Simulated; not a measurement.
Related calculations, starting from MoS2 (2H monolayer).

The cell holds 3 atoms: 1 Mo and 2 S. Its edges and angles: a = 3.185 Å, b = 3.185 Å, c = 29.500 Å, α = 90.0°, β = 90.0°, γ = 120.0°. Vacuum lies along c.

```xyz
3
Lattice="3.1847 0.0000 0.0000 -1.5924 2.7581 0.0000 0.0000 0.0000 29.5000" Properties=species:S:1:pos:R:3
Mo    0.0000    1.8387   14.7500
S     1.5924    0.9194   16.3127
S     1.5924    0.9194   13.1873
```

The structure was relaxed with PBE. The runs that relaxed it are not among those shown. PAW set soft_1, made with PBE.

G0W0 on PBE, 9×9×1 mesh, default PAW files, bands and screening cutoff raised together. Program: an electronic-structure code.

```tsv
run	1000 / bands	G0W0 gap (eV)
1260 bands, 165 eV	0.7937	2.422
328 bands, 66 eV	3.049	2.409
124 bands, 33 eV	8.065	2.415
```

**Question.** Fit the values against 1000 / bands by a straight line and predict the withheld run, 691 bands, 110 eV (1000 / bands = 1.447). How good is the prediction?

Least squares: the means are x = 3.969 and y = 2.415 eV; Σ(x − x̄)(y − ȳ) = -0.01719 and Σ(x − x̄)² = 27.7, so the slope is -0.0006206.

G0W0: 2.418 −0.00062 x eV, with an r.m.s. residual of 0.005 eV. It predicts 2.417 eV; the run gave 2.418 eV, a miss of +0.001 eV, 8 % of the range of the series. The prediction is good.

The intercept estimates the gap at the basis limit on this mesh; the two highest rungs alone give 2.427 eV.

Limits: not at the basis limit; coarse mesh for a sheet; no spin-orbit coupling.

Measured cost of this study's runs, whether or not they are used above (G0W0, PBE, MoS2, 3 atoms, k-mesh 9×9×1, cutoff 420 eV, contour deformation), all on 1 × NVIDIA H100 80GB HBM3 (shared by up to 6 runs) with 3 threads of AMD EPYC 7R13 (Zen 3), shared host:

| empty bands | screening cutoff | wall time |
| --- | --- | --- |
| 678 | 110 eV | 87 s |
| 315 | 66 eV | 54 s |
| 111 | 33 eV | 23 s |
| 1247 | 165 eV | 3.5 min |

[Paths, hosts, dates, memory and timing lines, banners, echoed tables and standing remarks are left out of the program output.]

[Logs are printed without paths, hosts, clocks, repeated set-up lines and the standing remarks that a program may print on its own settings, such as how far it seeks lower states.]

[Runs of the session that timed out or met a known fault of the program may be left out.]

[Cells called generated may have been cut or substituted from an entry of the Crystallography Open Database or the Materials Project.]

[Hosts, paths, dates, database ids (printed as entryN), source tags and the programs' standing remarks are cut or masked in the printed files.]
